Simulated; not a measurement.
# C(110) slab, H on the bottom face, stepped (201 atoms): cheaper and dearer calculations compared, part 2 of 2

One fixed geometry of C(110) slab, H on the bottom face, stepped (201 atoms) is solved on a ladder of settings. A setting counts as converged where the r.m.s. difference of forces stays under 1 % of the r.m.s. force.

Kohn-Sham DFT, PBE+D4, PAW (set soft_2), plane waves.

The cell: 177 C and 24 H. Beside vacuum, support functions can miss their usual error bounds without a warning. The main run has no spin polarisation. The Brillouin zone is sampled at Γ only, in a cell whose shortest periodic width is 10 Å.

So far. Step 10 (Accuracy high): Forces differ from the reference by 0.001 meV/Å r.m.s., 1.0e-4 % of their size. The change had no effect here: energy, forces and cycles are those of the reference. Step 11 (Another setting: accuracy = "medium" and scf.algorithm …): Forces differ from the reference by 0.001 meV/Å r.m.s., 1.0e-4 % of their size. The change had no effect here: energy, forces and cycles are those of the reference.

## (13) The reference in detail

With the settings judged, the reference run is read for its physics.

Neighbours are counted within 1.85 Å (C-C), 1.34 Å (C-H).

Length of the force by element and coordination:

| element | coordination | atoms | mean length of the force (eV/Å) | spread | least | most |
| --- | --- | --- | --- | --- | --- | --- |
| C | all | 177 | 2.04 | 1.21 | 0.411 | 6.28 |
| C | 2 | 6 | 4.17 | 0.309 | 3.66 | 4.57 |
| C | 3 | 18 | 4.27 | 1.36 | 1.77 | 6.28 |
| C | 4 | 153 | 1.70 | 0.778 | 0.411 | 3.89 |
| H | all | 24 | 0.68 | 0.389 | 0.244 | 1.76 |

Intrinsic-atomic-orbital charges by element and coordination:

| element | coordination | atoms | mean charge (e) | spread | least | most |
| --- | --- | --- | --- | --- | --- | --- |
| C | all | 177 | -0.0202 | 0.0539 | -0.16 | 0.0451 |
| C | 2 | 6 | -0.0923 | 0.0084 | -0.104 | -0.0808 |
| C | 3 | 18 | -0.0198 | 0.0205 | -0.054 | 0.0128 |
| C | 4 | 153 | -0.0174 | 0.0557 | -0.16 | 0.0451 |
| H | all | 24 | 0.149 | 0.0079 | 0.137 | 0.167 |

By region:

| region | atoms | mean length of the force (eV/Å) | net charge (e) |
| --- | --- | --- | --- |
| slab | 177 | 2.04 | -3.57 |
| hydrogen | 24 | 0.68 | 3.57 |

Density of states as counts of states in windows of 1 eV (from the Fermi level), total and the larger projections:

| from (eV) | to (eV) | total | C p | C s |
| --- | --- | --- | --- | --- |
| -18 | -17 | 18.4 | 7.4 | 10.5 |
| -17 | -16 | 34.6 | 13.5 | 20.4 |
| -16 | -15 | 28.4 | 11.0 | 16.7 |
| -15 | -14 | 26.3 | 10.9 | 14.7 |
| -14 | -13 | 13.5 | 6.3 | 6.8 |
| -13 | -12 | 45.5 | 27.7 | 16.4 |
| -12 | -11 | 32.4 | 20.9 | 10.5 |
| -11 | -10 | 35.0 | 22.8 | 10.8 |
| -10 | -9 | 30.2 | 22.9 | 6.1 |
| -9 | -8 | 50.5 | 41.9 | 6.1 |
| -8 | -7 | 50.7 | 42.3 | 6.7 |
| -7 | -6 | 73.9 | 64.3 | 6.2 |
| -6 | -5 | 57.4 | 52.3 | 2.7 |
| -5 | -4 | 75.5 | 70.0 | 3.0 |
| -4 | -3 | 39.5 | 37.1 | 1.1 |
| -3 | -2 | 37.2 | 35.3 | 1.0 |
| -2 | -1 | 15.9 | 14.5 | 1.1 |
| -1 | 0 | 21.8 | 19.5 | 2.1 |
| 0 | 1 | 14.0 | 12.0 | 1.8 |
| 1 | 2 | 8.1 | 6.9 | 1.1 |
| 2 | 3 | 9.9 | 7.4 | 0.9 |
| 3 | 4 | 8.0 | 1.5 | 1.2 |
| 4 | 5 | 31.9 | 12.6 | 8.6 |

The curve was stored every 0.10 eV, coarse against its broadening of 0.08 eV, so these counts are rough.

Between -22 and -18 eV lie 45 more states.

The levels nearest the highest filled one (over half full), pooled over k-points and spins:

| level less the highest filled one (eV) | occupation |
| --- | --- |
| -0.386 | 2 |
| -0.270 | 2 |
| -0.206 | 2 |
| -0.077 | 2 |
| -0.0043 | 2.00 |
| 0 | 2.00 |
| 0.343 | 0.003 |
| 0.392 | 0 |
| 0.564 | 0 |
| 0.648 | 0 |
| 0.767 | 0 |
| 0.895 | 0 |

Planar average of the electrostatic potential energy along the normal, with the Fermi level as zero, after a running mean with a triangular window 4 Å wide at its base:

| height (Å) | potential energy (eV) |
| --- | --- |
| 0.0 | 4.58 |
| 0.6 | 4.33 |
| 1.2 | 4.07 |
| 1.6 | 3.88 |
| 2.2 | 3.62 |
| 2.8 | 3.29 |
| 3.4 | 2.61 |
| 3.9 | 1.11 |
| 4.5 | -1.60 |
| 5.0 | -4.00 |
| 5.6 | -7.48 |
| 6.1 | -9.88 |
| 6.7 | -11.13 |
| 7.3 | -11.68 |
| 7.9 | -11.47 |
| 8.3 | -11.82 |
| 8.9 | -11.54 |
| 9.5 | -11.82 |
| 10.1 | -11.63 |
| 10.7 | -11.74 |
| 11.2 | -11.67 |
| 11.7 | -11.44 |
| 12.3 | -11.51 |
| 12.9 | -10.24 |
| 13.4 | -8.72 |
| 14.0 | -5.55 |
| 14.6 | -2.14 |
| 15.0 | 0.34 |
| 15.6 | 3.21 |
| 16.2 | 4.73 |
| 16.8 | 5.46 |
| 17.4 | 5.53 |
| 18.0 | 5.33 |
| 18.4 | 5.15 |
| 19.0 | 4.90 |
| 19.6 | 4.64 |

Valence density in the cb plane at fractional x = 0.122, with atoms of C and H within 0.2 Å of it. It is the smooth field of the valence electrons, not physical close to the nuclei.

Ten even steps from '0' (0.0 e/Å³) to '9' (1.8 e/Å³), each cell a mean:
```
0000000000000001001367420125752101476311135641
0000000000000134223699743358985324799633368962
0000000000000168777788887788887777888877777741
0000000000000025898533589974347998433699853210
0000000000000012586211247731113785211368521000
0000000000000001232100123310001332100123210000
0000000000000000111000011100001111000011100000
0000000000000000000133210012321001232100012210
0000000000000000001377410125752101476311135631
0000000000000133223699732258984223799632368962
0000000000000168766777776667777767788877788741
0000000000000026998533589963347997433599853210
0000000000000013686311269731114885211368521000
0000000000000001343100124310002342100123210000
0000000000000000011011111111111111111111100000
0000000000000000000123210012321001232100012210
0000000000000000001267410126752002586310125531
0000000000000134323599843369984224899633368972
0000000000000158777778887788776667777777777752
0000000000000026998533589974347997433589853310
0000000000000012686211258731114785211368521000
0000000000000001232100123310001332100123210000
0000000000000000111000011110101111011111100000
0000000000000000000122100011211000122100012210
```
Columns run along c (16.0 Å, from fractional 0.00 to 0.81 of the cell), rows up along b (10.7 Å). Atoms in or near the plane, at fractional coordinates: C at (0.30, 0.17), C at (0.36, 0.25), C at (0.43, 0.17), C at (0.49, 0.25), C at (0.55, 0.17), C at (0.62, 0.25), C at (0.68, 0.17), C at (0.75, 0.25), C at (0.30, 0.50), C at (0.36, 0.59), C at (0.42, 0.50), C at (0.49, 0.59), C at (0.55, 0.50), C at (0.62, 0.58) and more.

Electrostatic potential energy in the cb plane at fractional x = 0.122, with atoms of C and H within 0.2 Å of it. With pseudopotentials it is smooth inside the atoms' cores, unlike the true potential.

Ten even steps from '0' (-63 eV) to '9' (9 eV), each cell a mean:
```
9999999999999999999854799986468998745899974479
9999999999999867988610488872027888400688850059
9999999999999856636732564574247546623753673379
9999999999999987202788840068786004888710388899
9999999999999998535899863479997436899853689999
9999999999999999888999988899999888999988899999
9999999999999999999999999999999999999999999999
9999999999999999999988899998889999988999999999
9999999999999999999744799985368998745899974589
9999999999999977999600489972027998400688850069
9999999999999855646743675675357557624753663379
9999999999999987202788830178885005888720278899
9999999999999998424899852379997336899853589999
9999999999999999888999987899998888999988899999
9999999999999999999999999999999999999999999999
9999999999999999999988999998889999888999999999
9999999999999999999854789985468998645899985589
9999999999999967888610388861038888301688860049
9999999999999955636742564474367547634753673269
9999999999999987202788840068886004888710388899
9999999999999998535899863479997336999853689999
9999999999999999988999998899999888999988999999
9999999999999999999999999999999999999999999999
9999999999999999999999999999999999999999999999
```
Columns run along c (16.0 Å, from fractional 0.00 to 0.81 of the cell; values clipped at the 3rd and 97th percentile), rows up along b (10.7 Å). Atoms in or near the plane, at fractional coordinates: C at (0.30, 0.17), C at (0.36, 0.25), C at (0.43, 0.17), C at (0.49, 0.25), C at (0.55, 0.17), C at (0.62, 0.25), C at (0.68, 0.17), C at (0.75, 0.25), C at (0.30, 0.50), C at (0.36, 0.59), C at (0.42, 0.50), C at (0.49, 0.59), C at (0.55, 0.50), C at (0.62, 0.58) and more.

Mean intrinsic-atomic-orbital charges: C -0.02, H +0.15 e. Charges this small depend on the projection, at times even in sign. By these charges the region 'hydrogen' has given 3.6 e to 'slab'; where the regions aren't neutral units, this includes their ionic charge. Within 0.4 eV of the Fermi level the largest share is C p (87 % of the projected weight). The potential slopes across the vacuum by 0.43 eV/Å: the slab bears a dipole, and with periodic images along the normal there is no flat vacuum level to read.

## (14) Distances and neighbours

Bonds and neighbours are counted at the geometry of the runs.

Normalised to the volume that the atoms fill. g(r), total and by pair (bins of 0.2 Å):

| r (Å) | total | C-C | C-H | H-H |
| --- | --- | --- | --- | --- |
| 1.00 | 0.24 | 0.00 | 1.15 | 0.00 |
| 1.20 | 0.26 | 0.00 | 1.23 | 0.00 |
| 1.40 | 0.20 | 0.25 | 0.00 | 0.00 |
| 1.60 | 3.25 | 4.19 | 0.00 | 0.00 |
| 1.80 | 0.07 | 0.00 | 0.00 | 5.00 |
| 2.00 | 0.09 | 0.00 | 0.00 | 6.65 |
| 2.20 | 0.38 | 0.00 | 1.82 | 0.00 |
| 2.40 | 0.85 | 1.00 | 0.00 | 5.50 |
| 2.60 | 3.12 | 3.64 | 0.89 | 7.95 |
| 2.80 | 0.36 | 0.06 | 1.50 | 0.00 |
| 3.00 | 2.56 | 3.24 | 0.25 | 0.00 |
| 3.20 | 0.03 | 0.00 | 0.16 | 0.00 |
| 3.40 | 0.23 | 0.02 | 1.01 | 0.00 |
| 3.60 | 0.91 | 1.09 | 0.11 | 3.32 |
| 3.80 | 0.97 | 1.24 | 0.06 | 0.00 |
| 4.00 | 0.65 | 0.56 | 0.86 | 2.58 |
| 4.20 | 0.22 | 0.02 | 0.96 | 0.19 |
| 4.40 | 2.40 | 2.75 | 0.80 | 6.47 |
| 4.60 | 1.34 | 1.59 | 0.51 | 0.00 |
| 4.80 | 0.04 | 0.02 | 0.12 | 0.00 |
| 5.00 | 0.95 | 0.95 | 0.87 | 1.80 |
| 5.20 | 1.28 | 1.45 | 0.62 | 1.46 |
| 5.40 | 0.49 | 0.31 | 1.18 | 0.00 |
| 5.60 | 1.15 | 1.45 | 0.16 | 0.00 |
| 5.80 | 0.63 | 0.71 | 0.30 | 1.19 |
| 6.00 | 0.12 | 0.03 | 0.48 | 0.05 |
| 6.20 | 0.52 | 0.43 | 0.67 | 3.25 |
| 6.40 | 1.06 | 1.10 | 0.90 | 1.06 |

Bonds by pair of elements; cutoffs follow the first minimum of g(r), held within bounds set by covalent radii, and pairs that aren't listed don't count as bonded:

| pair A-B | cutoff (Å) | bonds | mean length (Å) | spread (Å) | shortest (Å) | B about A | A about B |
| --- | --- | --- | --- | --- | --- | --- | --- |
| C-C | 1.85 | 327 | 1.54 | 0.028 | 1.47 | 3.69 | 3.69 |
| C-H | 1.34 | 24 | 1.09 | 0.023 | 1.04 | 0.136 | 1 |

How many atoms have how many bonded neighbours:

| element | mean | 1 | 2 | 3 | 4 |
| --- | --- | --- | --- | --- | --- |
| C | 3.83 | 0 | 6 | 18 | 153 |
| H | 1 | 24 | 0 | 0 | 0 |

First main peaks of g(r), for some of the pairs, lie near 1.54 Å (C-C) and 1.10 Å (C-H). Counting bonds as in the table, 86 % of C atoms have 4 and all H atoms have 1 bonded neighbour.

Local excerpt of 9 atoms (numbers count through the whole input) about C59, which has 2 bonded neighbours where the commonest count for C is 4; x, y, z are measured from there.

| atom | x | y | z | distance (Å) | bonds | intrinsic-atomic-orbital charge (e) | Fx | Fy | Fz (eV/Å) |
| --- | --- | --- | --- | --- | --- | --- | --- | --- | --- |
| C59 | 0.00 | 0.00 | 0.00 | 0.00 | 2 | -0.10 | -2.82 | 3.30 | -1.10 |
| C57 | -0.01 | -0.91 | -1.24 | 1.54 | 4 | 0.01 | 0.58 | -0.76 | 1.10 |
| C74 | -1.31 | 0.90 | 0.01 | 1.59 | 3 | 0.00 | 0.45 | -5.77 | -2.43 |
| C117 | 1.21 | 1.79 | -1.27 | 2.51 | 3 | -0.02 | 1.44 | 0.71 | -0.76 |
| C56 | -0.04 | -0.01 | -2.51 | 2.51 | 4 | 0.02 | 0.22 | -0.35 | -0.65 |
| C73 | -1.30 | 1.76 | -1.25 | 2.52 | 4 | 0.05 | 0.41 | 1.86 | 1.10 |
| C58 | 1.25 | -1.81 | -1.24 | 2.52 | 3 | -0.05 | -0.64 | 2.25 | -0.96 |
| C30 | -2.55 | -0.04 | 0.04 | 2.55 | 2 | -0.10 | 2.72 | 3.41 | -1.34 |
| C28 | -1.29 | -1.83 | -1.25 | 2.56 | 4 | 0.04 | -0.03 | 3.36 | 1.82 |

The column of bonds counts only the pairs C-C within 1.85 Å, C-H within 1.34 Å; other neighbours, such as metal atoms beside each other in a compound, aren't counted, and periodic images can show an atom twice.

## (15) Results

```yaml
free_energy_per_atom: -222.6634 eV/atom
r_m_s_force_component: 1.296 eV/Å
spacing_of_highest_filled_and_lowest_empty_level: 0.3431 eV
wall_time_of_the_10_dft_runs: 21 min
```

What this shows: Tightening the reference moves its forces by 0.17 % with a cutoff of 600 eV, 1.3 % with cutting off the images along the normal and 1.0e-4 % with the preset high at the same cutoff, so it isn't converged in the treatment of images. No finished run tests a denser k-mesh on its own, so convergence there is open. Of the other numerical variants, support functions medium (0.20 %) stays within 1 % of the reference; cutoff 300 eV (4.1 %) lies over 1 %. Accuracy high and accuracy = "medium" and scf.algorithm = "density_mixing" had no effect here: forces stay within 0.002 meV/Å and the energy within 0.002 meV/atom. Among the changes of functional, dispersion, potentials or spin set against this reference, functional r2SCAN+D4 (500 eV) moves the forces most, by 90 meV/Å r.m.s. (7.0 %). At 201 atoms the run with support functions medium takes roughly 2.4 times the time of plane waves (whose run also made extra analyses, so the like-for-like ratio is larger), in 18 SCF cycles against 18. Differences between support functions and plane waves include what basis error the plane-wave run still has.

In the run with isolated slab (cell lengthened by the program): the potential stands 6.65 eV above the highest filled level over the upper face and 2.26 eV under the lower one, a reading of the ionisation potential at this level on the run's k-points; the difference is the slab's dipole. In the reference run: the highest filled and lowest empty levels differ by 0.343 eV at Γ alone; the mesh holds the band edges only if they fold onto it, so the gap at this level can be narrower or closed, and states at the surface or the caps may set it. Counting bonds as in the table, 86 % of C atoms have 4 and all H atoms have 1 bonded neighbour.

**Limits.** The geometry was built by rule, was displaced at random and isn't relaxed at this level: its force components are 1.3 eV/Å r.m.s. The slab bears a dipole and has periodic images along its normal, so a spurious field crosses the vacuum.

Wall times in the study that this comes from, which may hold more runs than are used here (H8C59, 201 atoms, k-mesh 1×1×1), all on 4 threads of AMD EPYC 7R43 (Zen 3), shared host:

| run | level | cutoff | runs | wall time |
| --- | --- | --- | --- | --- |
| SCF and DOS | PBE+D4 | 420 eV | 4 | 70 s to 3.6 min each |
| SCF and DOS | PBE+D4 | 600 eV | 1 | 2.1 min |
| SCF and DOS (altered settings) | PBE+D4 | 300 eV | 1 | 68 s |
| SCF and DOS | PBE+D4, medium-accuracy support functions | 420 eV | 1 | 4.2 min |
| SCF and DOS | r2SCAN+D4 | 500 eV | 2 | 2.1 to 2.6 min each |
| SCF and DOS | RPBE+D4 | 420 eV | 1 | 76 s |

[Logs are printed without paths, hosts, clocks, repeated set-up lines and the standing remarks that a program may print on its own settings, such as how far it seeks lower states.]

[Hosts, paths, dates, database ids (printed as entryN), source tags and the programs' standing remarks are cut or masked in the printed files.]
